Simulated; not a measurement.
# Simulated STM of Fe(100)-(2x1)-I, hollow site, part 2 of 5

What would an STM show on Fe(100)-(2x1)-I, hollow site at several biases?

Plane-wave DFT, PBEsol, built-in PAW (the session's first sound run).

So far, work function, upper face (eV): step 2 (relaxing the slab) 3.53.

### Step 3. Band densities for the images

This step: plane-wave DFT, PBEsol, built-in PAW; Tersoff-Hamann images.

In the Tersoff-Hamann model the current follows the density of the states between the Fermi level and the bias, at the tip's place. That density is a faint tail, so the mesh is dense, empty bands are added and converged tightly, and narrow windows give the spectrum.

input.yaml reads:

```yaml
crystal:
  lattice:
    - [5.74, 0.0, 0.0]
    - [0.0, 2.87, 0.0]
    - [0.0, 0.0, 24.6160101279]
  atoms:
    - { symbol: Fe, position: [0.0, 0.0, 0.3453037253], spin: 2.5 }
    - { symbol: Fe, position: [0.5, 0.0, 0.3453037253], spin: 2.5 }
    - { symbol: Fe, position: [0.25, 0.5, 0.403599119], spin: 2.5 }
    - { symbol: Fe, position: [0.75, 0.5, 0.403599119], spin: 2.5 }
    - { symbol: Fe, position: [-0.0024317966, 0.0, 0.4588133172], spin: 2.5 }
    - { symbol: Fe, position: [0.5024317966, 0.0, 0.4588133172], spin: 2.5 }
    - { symbol: Fe, position: [0.25, 0.5, 0.5129764935], spin: 2.5 }
    - { symbol: Fe, position: [0.75, 0.5, 0.5158456819], spin: 2.5 }
    - { symbol: Fe, position: [0.003493882, 0.0, 0.5686607474], spin: 2.5 }
    - { symbol: Fe, position: [0.496506118, 0.0, 0.5686607474], spin: 2.5 }
    - { symbol: I, position: [0.25, 0.5, 0.6470637875] }
magnetization:
  spin_polarized: true
kpoints:
  mp_grid: { grid: [10, 20, 1] }
hamiltonian:
  xc: pbesol
scf:
  occupations: { method: fermi_dirac, width: 0.05 }
  convergence: { dr2_threshold: 1.0e-09 }
  n_extra_bands: 23
efield:
  axis: 3
  dipole_correction: true
  ramp_position: 0.97
  ramp_width: 0.06
output:
  band_densities:
    - { e_range: [-0.2, 0] }
    - { e_range: [-0.7, 0] }
    - { e_range: [-1.5, 0] }
    - { e_range: [0, 0.2] }
    - { e_range: [0, 0.7] }
    - { e_range: [0, 1.5] }
    - { e_range: [-2.0, -1.8] }
    - { e_range: [-1.8, -1.6] }
    - { e_range: [-1.6, -1.4] }
    - { e_range: [-1.4, -1.2] }
    - { e_range: [-1.2, -1.0] }
    - { e_range: [-1.0, -0.8] }
    - { e_range: [-0.8, -0.6] }
    - { e_range: [-0.6, -0.4] }
    - { e_range: [-0.4, -0.2] }
    - { e_range: [0.2, 0.4] }
    - { e_range: [0.4, 0.6] }
    - { e_range: [0.6, 0.8] }
    - { e_range: [0.8, 1.0] }
    - { e_range: [1.0, 1.2] }
    - { e_range: [1.2, 1.4] }
    - { e_range: [1.4, 1.6] }
    - { e_range: [1.6, 1.8] }
    - { e_range: [1.8, 2.0] }
  band_residual_tolerance: 0.0001
  dos: { projected: true, e_range: [-5, 4] }
  write_potential: true
  write_density: true
  volumetric_format: npy
```

On the command line:

```
> dft run input.yaml --threads 8 --pin off --max-ram 12288MiB --backend cpu --events-out ev --progress --plain --runs-dir out
```

Numbers of over 12 decimals in the logs are rounded to 6 here.

What it wrote:

```text
Warning: the band count 112 (scf.n_extra_bands) hosts the net moment |M| = 25.0000 μB (N_el = 177) but caps the reachable moment at 2·n_bands − N_el = 47.0000 μB, below the 122 bands that the automatic rule leaves for it — a moment growing past the seed, or the majority channel's smearing tail, pins there with fewer empty majority states than that count leaves; raise or omit scf.n_extra_bands unless the cap is intended
[...]
Crystal: 11 atoms, lattice volume = 405.519 Å³
Basis set: ecut = 420 eV, 7985 PW (Γ)
Bands: 112, of which v1, the nominal top of the filled ones, is band 89 counted from 1 (88 counted from 0)
Symmetry: 4 space group operations
k-points: 66 of 200
[...]
Starting moments: Σ|m| = 25 μB on 10 of 11 sites
[...]
SCF iter   1: F=—  HF=-51915.407607 eV  |F-HF|=—  |Δ(HF+E_count)|=         —  Δρ=4.71e-2 (↑2.83e-2 ↓4.71e-2)  dr2=6.09e1  dr2_m=3.65e0  M=24.653 μB ∫|m|=25.003 μB  β_m=1.00  ethr=3.10e-3  p=0.000 e·Å  D=4.94e-7 V/Å  ΔV_dip=-0.00 eV  dr2_dipole=4.57e0  V_vac-E_F(+/−)=7.03/7.03 eV  ⟨swp⟩=9.3  Hψ=76011  notcnv=0  defer=63
[...]
SCF iter  17: F=-51915.218108 eV  HF=-51915.218108 eV  |F-HF|=3.78e-10  |Δ(HF+E_count)|=  6.55e-11  Δρ=1.08e-7 (↑1.08e-7 ↓1.06e-7)  dr2=1.35e-10  dr2_m=1.27e-11  M=25.364 μB ∫|m|=26.280 μB  ethr=1.00e-12  p=0.034 e·Å  D=1.52e-2 V/Å  ΔV_dip=-0.37 eV  dr2_dipole=1.12e-12  V_vac-E_F(+/−)=3.55/3.93 eV  ⟨swp⟩=12.9  Hψ=67796  notcnv=0
SCF 1 converged in 17 iterations: F = -51915.218108 eV  dr2 = 1.35e-10
[...]
NSCF: frozen V_eff on 66 k-points
efield: sawtooth ramp at fractional position 0.9700 (kept from the solve that this one continues, or follows in the run), width 0.0600; the density the first Hamiltonian is built on has a dipole p = 0.034 e·Å; the dipole correction subtracts the counter field D = 1.52e-2 V/Å, which shifts the + side's vacuum level by -0.37 eV against the − side's; the planar-averaged density in the ramp window peaks in size at 3.9e-6 e/Å³
SCF converged after 17 iterations
Magnetization: 25.3636 μB (101.1818 up, 75.8182 down)
Absolute magnetization: 26.2808 μB (∫|ρ↑−ρ↓|, with the PAW one-centre terms)
[...]
Per-site moments (μB) at R_I (Å): [(2.977529, 1.025266), (2.977529, 1.025266), (2.362163, 1.010920), (2.319505, 1.004154), (2.321296, 1.004154), (2.321296, 1.004154), (2.337375, 1.005040), (2.202627, 0.999124), (2.604423, 0.999124), (2.604423, 0.999124), (0.041401, 1.151021)]
Free energy (F): -51915.218108 eV
[...]
Internal energy: -51915.112943 eV  (E = F + TS)
E sigma→0 (E₀):  -51915.165525 eV
Entropy (-TS):   -0.105165 eV (-9.560 meV/atom)
Fermi energy:    3.718951 eV
Dipole field:    D = 0.015220 V/Å  (p = 0.034108 e·Å, saw-weighted, corrected)
Work function:   Φ+ = 3.5508 eV   Φ− = 3.9255 eV
[...]
--- Band table (eV; the first three rows and the last of 132) ---
  k-point 0 ↑: bands = [... 85 lower, 2.2759, 2.2963, 2.4499, 2.4508, 2.5555, 2.6041, 2.6821, 2.7949, ... 19 higher]
  k-point 1 ↑: bands = [... 85 lower, 2.3079, 2.4067, 2.4598, 2.4714, 2.5619, 2.6066, 2.6699, 2.7878, ... 19 higher]
  k-point 2 ↑: bands = [... 85 lower, 2.3583, 2.4686, 2.4808, 2.5844, 2.6128, 2.6185, 2.6317, 2.7833, ... 19 higher]
  k-point 65 ↓: bands = [... 85 lower, 4.9150, 4.9556, 4.9811, 5.1871, 5.3388, 5.3588, 5.3821, 5.4382, ... 19 higher]
--- Band densities, each state counted as filled ---
  window                                       electrons  max residual (eV)  cut levels
  e_range: [-0.2, 0]                 1.005000 + 1.385000             3.7e-6           0
  e_range: [-0.7, 0]                 4.595000 + 4.820000             4.5e-6           0
  e_range: [-1.5, 0]               17.115000 + 13.160000             4.7e-6           0
  e_range: [0, 0.2]                  0.775000 + 1.785000             5.0e-6           0
  e_range: [0, 0.7]                  1.850000 + 5.845000             5.0e-6           0
  e_range: [0, 1.5]                 3.220000 + 14.880000             6.3e-6           0
  e_range: [-2, -1.8]                2.150000 + 0.810000             2.4e-6           0
  e_range: [-1.8, -1.6]              2.200000 + 1.910000             2.7e-6           0
  e_range: [-1.6, -1.4]              1.865000 + 2.090000             2.5e-6           0
  e_range: [-1.4, -1.2]              2.495000 + 2.395000             2.4e-6           0
  e_range: [-1.2, -1]                4.285000 + 2.110000             2.5e-6           0
  e_range: [-1, -0.8]                3.835000 + 1.925000             2.7e-6           0
  e_range: [-0.8, -0.6]              1.610000 + 1.430000             2.8e-6           0
  e_range: [-0.6, -0.4]              1.455000 + 1.600000             2.4e-6           0
  e_range: [-0.4, -0.2]              1.440000 + 1.140000             2.9e-6           0
  e_range: [0.2, 0.4]                0.455000 + 1.845000             3.9e-6           0
  e_range: [0.4, 0.6]                0.445000 + 1.430000             1.9e-5           0
  e_range: [0.6, 0.8]                0.320000 + 1.630000             4.2e-6           0
  e_range: [0.8, 1]                  0.450000 + 1.505000             4.1e-6           0
  e_range: [1, 1.2]                  0.250000 + 2.095000             5.4e-6           0
  e_range: [1.2, 1.4]                0.305000 + 2.935000             6.3e-6           0
  e_range: [1.4, 1.6]                0.460000 + 2.925000             5.4e-6           0
  e_range: [1.6, 1.8]                0.280000 + 4.025000             5.9e-6           0
  e_range: [1.8, 2]                  0.390000 + 3.115000             4.9e-6           0
```

Run time: 6.5 min. Hardware: 8 threads of Arm Neoverse V2, shared host; peak memory 6.2 GiB; 51 min of CPU time.

This step gave:

```
energy at zero smearing        : -51915.1655 eV
total moment                   : 25.36 μB
work function, upper face      : 3.551 eV
work function, lower face      : 3.925 eV
dipole along the normal        : 0.03411 e·Å
decay constant at -0.2 V       : 1.061 Å⁻¹
decay constant at -0.7 V       : 1.114 Å⁻¹
decay constant at -1.5 V       : 1.149 Å⁻¹
decay constant at +0.2 V       : 1.056 Å⁻¹
decay constant at +0.7 V       : 1.047 Å⁻¹
decay constant at +1.5 V       : 0.9257 Å⁻¹
step between the vacuum levels : -0.3746 eV
```

Tip height over the top atom over a1 and a2. Constant current at the density 1.357e-06 e/Å^3, sample bias +0.2 V.

Ten even steps from '_' (4.08 Å) to '@' (4.72 Å):
```
**##%%@@@@@@@@@@%%##**==--..______..--==
**##%%@@@@@@@@@@%%##**==--..______..--==
**##%%@@@@@@@@@@%%##**==--..______..--==
**##%%@@@@@@@@@@%%##**==--..______..--==
**##%%@@@@@@@@@@%%##**==--..______..--==
**##%%@@@@@@@@@@%%##**==--..______..--==
**##%%@@@@@@@@@@%%##**==--..______..--==
**##%%@@@@@@@@@@%%##**==--..______..--==
**##%%@@@@@@@@@@%%##**==--..______..--==
**##%%@@@@@@@@@@%%##**==--..______..--==
**##%%@@@@@@@@@@%%##**==--..______..--==
**##%%@@@@@@@@@@%%##**==--..______..--==
**##%%@@@@@@@@@@%%##**==--..______..--==
**##%%@@@@@@@@@@%%##**==--..______..--==
**##%%@@@@@@@@@@%%##**==--..______..--==
**##%%@@@@@@@@@@%%##**==--..______..--==
**##%%@@@@@@@@@@%%##**==--..______..--==
**##%%@@@@@@@@@@%%##**==--..______..--==
**##%%@@@@@@@@@@%%##**==--..______..--==
**##%%@@@@@@@@@@%%##**==--..______..--==
```
Columns: a1 from 0 to 0.95; rows upwards: a2 from 0 to 0.95.

Tip height over the top atom over a1 and a2. Constant current at the density 4.350e-06 e/Å^3, sample bias +0.7 V.

Values in Å, 12 rows by 16 columns, each cell a mean:
```
4.49 4.59 4.67 4.71 4.73 4.71 4.66 4.58 4.45 4.32 4.18 4.06 4.02 4.08 4.20 4.34
4.49 4.60 4.67 4.71 4.73 4.71 4.66 4.58 4.45 4.32 4.18 4.06 4.02 4.08 4.20 4.35
4.50 4.60 4.67 4.72 4.73 4.71 4.66 4.58 4.46 4.32 4.18 4.06 4.02 4.08 4.21 4.35
4.50 4.60 4.67 4.72 4.73 4.71 4.66 4.59 4.46 4.33 4.19 4.07 4.02 4.08 4.21 4.35
4.50 4.60 4.68 4.72 4.73 4.71 4.67 4.59 4.46 4.33 4.19 4.07 4.02 4.08 4.21 4.35
4.50 4.60 4.68 4.72 4.74 4.72 4.67 4.59 4.46 4.33 4.19 4.07 4.02 4.09 4.21 4.35
4.50 4.60 4.68 4.72 4.74 4.72 4.67 4.59 4.46 4.33 4.19 4.07 4.02 4.09 4.21 4.35
4.50 4.60 4.68 4.72 4.73 4.71 4.66 4.59 4.46 4.33 4.19 4.07 4.02 4.08 4.21 4.35
4.50 4.60 4.67 4.72 4.73 4.71 4.66 4.59 4.46 4.33 4.18 4.07 4.02 4.08 4.21 4.35
4.50 4.60 4.67 4.71 4.73 4.71 4.66 4.58 4.46 4.32 4.18 4.06 4.02 4.08 4.21 4.35
4.49 4.59 4.67 4.71 4.73 4.71 4.66 4.58 4.45 4.32 4.18 4.06 4.02 4.08 4.20 4.34
4.49 4.59 4.67 4.71 4.73 4.71 4.66 4.58 4.45 4.32 4.18 4.06 4.02 4.08 4.20 4.34
```
Columns: a1 from 0 to 0.95; rows upwards: a2 from 0 to 0.95.

Tip height over the top atom over a1 and a2. Constant current at the density 2.424e-04 e/Å^3, sample bias +1.5 V.

Values in Å, 12 rows by 16 columns, each cell a mean:
```
2.95 3.09 3.19 3.25 3.27 3.24 3.17 3.07 2.89 2.70 2.49 2.32 2.25 2.34 2.52 2.73
2.96 3.10 3.20 3.26 3.27 3.25 3.18 3.08 2.90 2.71 2.50 2.32 2.25 2.35 2.53 2.74
2.97 3.11 3.21 3.27 3.29 3.26 3.19 3.09 2.92 2.73 2.51 2.33 2.25 2.36 2.55 2.76
2.99 3.13 3.22 3.28 3.30 3.27 3.21 3.11 2.93 2.74 2.53 2.33 2.26 2.36 2.56 2.78
3.00 3.14 3.23 3.29 3.31 3.28 3.22 3.12 2.95 2.75 2.54 2.34 2.26 2.37 2.57 2.79
3.01 3.14 3.23 3.29 3.31 3.28 3.22 3.12 2.95 2.76 2.54 2.34 2.26 2.37 2.58 2.79
3.00 3.14 3.23 3.29 3.31 3.28 3.22 3.12 2.95 2.76 2.54 2.34 2.26 2.37 2.58 2.79
2.99 3.13 3.23 3.28 3.30 3.28 3.21 3.11 2.94 2.75 2.53 2.34 2.26 2.37 2.57 2.78
2.98 3.12 3.21 3.27 3.29 3.26 3.20 3.10 2.93 2.73 2.52 2.33 2.25 2.36 2.56 2.77
2.96 3.10 3.20 3.26 3.28 3.25 3.19 3.08 2.91 2.72 2.50 2.32 2.25 2.35 2.54 2.75
2.95 3.09 3.19 3.25 3.27 3.24 3.18 3.07 2.89 2.70 2.49 2.32 2.25 2.34 2.53 2.74
2.94 3.08 3.18 3.24 3.26 3.24 3.17 3.07 2.89 2.69 2.49 2.31 2.25 2.34 2.52 2.73
```
Columns: a1 from 0 to 0.95; rows upwards: a2 from 0 to 0.95.

Tip height over the top atom over a1 and a2. Constant current at the density 8.137e-05 e/Å^3, sample bias -0.7 V, tip polarisation 0.4 along the up spin.

Values in Å, 12 rows by 16 columns, each cell a mean:
```
2.91 3.06 3.17 3.23 3.25 3.23 3.16 3.04 2.84 2.61 2.33 2.06 1.95 2.11 2.38 2.65
2.93 3.08 3.19 3.25 3.27 3.24 3.17 3.06 2.86 2.63 2.36 2.09 1.97 2.13 2.41 2.68
2.95 3.11 3.21 3.27 3.29 3.27 3.20 3.09 2.89 2.67 2.39 2.12 2.00 2.16 2.44 2.71
2.98 3.13 3.24 3.30 3.32 3.29 3.22 3.11 2.92 2.70 2.43 2.16 2.04 2.20 2.48 2.74
3.00 3.15 3.25 3.31 3.33 3.30 3.24 3.13 2.94 2.72 2.45 2.18 2.06 2.23 2.50 2.76
3.01 3.16 3.26 3.32 3.34 3.31 3.25 3.14 2.95 2.73 2.47 2.19 2.07 2.24 2.51 2.77
3.01 3.15 3.26 3.32 3.34 3.31 3.24 3.13 2.95 2.73 2.46 2.19 2.06 2.23 2.51 2.77
2.99 3.14 3.24 3.30 3.32 3.30 3.23 3.12 2.93 2.71 2.44 2.17 2.04 2.21 2.49 2.75
2.97 3.12 3.22 3.28 3.30 3.28 3.21 3.10 2.91 2.68 2.41 2.14 2.02 2.18 2.46 2.72
2.94 3.09 3.20 3.26 3.28 3.25 3.18 3.07 2.87 2.65 2.37 2.10 1.98 2.14 2.42 2.69
2.91 3.07 3.18 3.24 3.26 3.23 3.16 3.05 2.85 2.62 2.34 2.07 1.96 2.11 2.39 2.66
2.90 3.06 3.17 3.23 3.25 3.22 3.15 3.04 2.84 2.60 2.32 2.06 1.95 2.10 2.37 2.65
```
Columns: a1 from 0 to 0.95; rows upwards: a2 from 0 to 0.95.

Density over a1 and a2. Constant height 4.5 Å over the top atom, sample bias +0.2 V, tip polarisation 0.4 along the up spin.

Ten even steps from '_' (0.62 × 1e-6 e/Å³) to '@' (2.48 × 1e-6 e/Å³):
```
==++##%%@@@@@@%%##++==::..__________..::
==++##%%@@@@@@%%##++==::..__________..::
==++##%%@@@@@@%%##++==::..__________..::
==++##%%@@@@@@%%##++==::..__________..::
==++##%%@@@@@@%%##++==::..__________..::
==++##%%@@@@@@%%##++==::..__________..::
==++##%%@@@@@@%%##++==::..__________..::
==++##%%@@@@@@%%##++==::..__________..::
==++##%%@@@@@@%%##++==::..__________..::
==**##%%@@@@@@%%##**==::..__________..::
==++##%%@@@@@@%%##++==::..__________..::
==++##%%@@@@@@%%##++==::..__________..::
==++##%%@@@@@@%%##++==::..__________..::
==++##%%@@@@@@%%##++==::..__________..::
==++##%%@@@@@@%%##++==::..__________..::
==++##%%@@@@@@%%##++==::..__________..::
==++##%%@@@@@@%%##++==::..__________..::
==++##%%@@@@@@%%##++==::..__________..::
==++##%%@@@@@@%%##++==::..__________..::
==++##%%@@@@@@%%##++==::..__________..::
```
Columns: a1 from 0 to 0.95; rows upwards: a2 from 0 to 0.95.

Table of local density of states 4 A over the top atom by energy, zero at the Fermi level; values in e/(Å³ eV):

```
energy (eV)  mean over the cell  over I (atom 11)  over Fe (atom 9)
      -1.90              4.0e-6            8.2e-6            3.6e-6
      -1.70              4.2e-6            8.6e-6            3.7e-6
      -1.50              3.8e-6            8.1e-6            3.3e-6
      -1.30              3.5e-6            7.6e-6            2.9e-6
      -1.10              6.1e-6            1.2e-5            5.4e-6
      -0.90              6.1e-6            1.2e-5            5.2e-6
      -0.70              5.9e-6            1.1e-5            5.2e-6
      -0.50              1.5e-5            3.2e-5            1.3e-5
      -0.30              1.3e-5            2.5e-5            1.2e-5
      -0.10              1.3e-5            2.3e-5            1.2e-5
       0.10              2.0e-5            3.4e-5            1.8e-5
       0.30              1.8e-5            3.3e-5            1.6e-5
       0.50              1.6e-5            2.9e-5            1.5e-5
       0.70              1.6e-5            3.0e-5            1.5e-5
       0.90              1.6e-5            2.7e-5            1.6e-5
       1.10              2.5e-5            3.6e-5            2.4e-5
       1.30              3.8e-5            5.9e-5            3.7e-5
       1.50              6.4e-5            8.6e-5            6.3e-5
       1.70              1.5e-4            2.0e-4            1.4e-4
       1.90              3.7e-4            5.0e-4            3.6e-4
```

Spin polarisation of the vacuum states at 4 A against energy, zero at the Fermi level:

```
energy (eV)  mean over the cell  over I (atom 11)  over Fe (atom 9)
      -1.90               0.531             0.495             0.556
      -1.70               0.155             0.124             0.178
      -1.50             -0.0352           -0.0969            0.0235
      -1.30              -0.324            -0.361            -0.308
      -1.10               0.263             0.144             0.329
      -0.90               0.149            0.0786             0.168
      -0.70               0.274             0.109             0.364
      -0.50              -0.462            -0.555            -0.423
      -0.30               0.141            0.0277             0.185
      -0.10               0.482             0.521             0.464
       0.10               0.186             0.334             0.111
       0.30               0.513             0.629             0.443
       0.50               0.181             0.198             0.151
       0.70             -0.0791           -0.0727            -0.114
       0.90               0.284             0.329             0.215
       1.10               0.383             0.337             0.370
       1.30              -0.116            -0.114            -0.112
       1.50              -0.109            -0.102            -0.120
       1.70              -0.250            -0.275            -0.235
       1.90              -0.138           -0.0931            -0.144
```

States from 0 to 0.2 eV. Table of planar mean of the window's density by height over the top atom:

```
height over the top atom (Å)  planar mean of the window's density (e/Å³)
                        1.50                                      6.7e-4
                        1.75                                      4.1e-4
                        2.00                                      2.5e-4
                        2.25                                      1.5e-4
                        2.50                                      9.0e-5
                        2.75                                      5.4e-5
                        3.00                                      3.2e-5
                        3.25                                      1.9e-5
                        3.50                                      1.1e-5
                        3.75                                      6.6e-6
                        4.00                                      3.9e-6
                        4.25                                      2.3e-6
                        4.50                                      1.4e-6
                        4.75                                      8.0e-7
                        5.00                                      4.7e-7
                        5.25                                      2.8e-7
                        5.50                                      1.6e-7
                        5.75                                      9.5e-8
                        6.00                                      5.6e-8
                        6.25                                      3.3e-8
                        6.50                                      2.0e-8
                        6.75                                      1.2e-8
                        7.00                                      7.1e-9
```

Projected DOS per atom over height of the atomic layer and energy from the Fermi level. Layers: Fe2 Fe2 Fe2 Fe2 Fe2 I from below.

Ten even steps from '0' (0.05 states/eV) to '9' (3.37 states/eV), each cell a mean:
```
000000
000000
011110
132220
355640
444541
432220
312130
612140
333330
244440
499961
587750
654450
533260
743350
634340
535541
332332
322222
123213
011112
```
Columns: height of the atomic layer (Å) from 8.5 to 15.9 (not evenly spaced); rows upwards: energy from the Fermi level (eV) from -4.97 to 3.5.

Site moment by atom:

```
atom  site moment (μB)
 Fe1              2.98
 Fe2              2.98
 Fe3              2.36
 Fe4              2.32
 Fe5              2.32
 Fe6              2.32
 Fe7              2.34
 Fe8              2.20
 Fe9              2.60
Fe10              2.60
 I11              0.04
```

Spin density in the ca plane at fractional y = 0.500, with atoms of Fe and I within 0.2 Å of it.

Values in e/Å³, 8 rows by 16 columns, each cell a mean:
```
0.0 0.0 0.0 0.1 0.0 0.1 0.0 0.0 0.0 0.0 0.0 0.0 0.0 0.0 0.0 0.0
0.0 0.0 0.9 1.6 0.0 1.6 0.9 0.0 0.0 0.0 0.0 0.0 0.0 0.0 0.0 0.0
0.0 0.0 0.5 1.0 0.0 1.0 0.5 0.0 0.0 0.0 0.0 0.0 0.0 0.0 0.0 0.0
0.0 0.0 0.0 0.0 0.0 0.0 0.0 0.0 0.0 0.0 0.0 0.0 0.0 0.0 0.0 0.0
0.0 0.0 0.0 0.1 0.0 0.1 0.0 0.0 0.0 0.0 0.0 0.0 0.0 0.0 0.0 0.0
0.0 0.0 0.9 1.7 0.0 1.9 0.7 0.0 0.0 0.0 0.0 0.0 0.0 0.0 0.0 0.0
0.0 0.0 0.5 1.0 0.0 1.1 0.4 0.0 0.0 0.0 0.0 0.0 0.0 0.0 0.0 0.0
0.0 0.0 0.0 0.0 0.0 0.0 0.0 0.0 0.0 0.0 0.0 0.0 0.0 0.0 0.0 0.0
```
Columns run along c (16.0 Å, from fractional 0.28 to 0.93 of the cell), rows up along a (5.7 Å). Atoms in or near the plane, at fractional coordinates: Fe at (0.40, 0.25), Fe at (0.40, 0.75), Fe at (0.51, 0.25), Fe at (0.52, 0.75), I at (0.65, 0.25).

Band density in the ca plane at fractional y = 0.500, with atoms of Fe and I within 0.2 Å of it.

Ten steps, logarithmic in the rise over the least value, from '0' (0.00 Å⁻³) to '9' (0.35 Å⁻³), each cell a mean:
```
11121111001111100111110000000000000000000000
01111223232111232321110000000000000000000000
01111236773112478631100000000000000000000000
00111138983111599621100000000000000000000000
01111236773112478631100000000000000000000000
01111223232111233321110000000000000000000000
11121111001111100111110000000000000000000000
11222110000011000011110000000000000000000000
11111121111111111211100110000000000000000000
11111235553112466421101110110000000000000000
11111137984212699631001101111000000000000000
11111137984212699631001101111000000000000000
11111235553112455421101110010000000000000000
11111111111111111111100110000000000000000000
11222110000011000011110000000000000000000000
```
Columns run along c (16.0 Å, from fractional 0.28 to 0.93 of the cell), rows up along a (5.7 Å). Atoms in or near the plane, at fractional coordinates: Fe at (0.40, 0.25), Fe at (0.40, 0.75), Fe at (0.51, 0.25), Fe at (0.52, 0.75), I at (0.65, 0.25).

(Part 2 of 5 ends here.)

[Logs are printed without paths, hosts, clocks, repeated set-up lines and the standing remarks that a program may print on its own settings, such as how far it seeks lower states.]

[Hosts, paths, dates, database ids (printed as entryN), source tags and the programs' standing remarks are cut or masked in the printed files.]
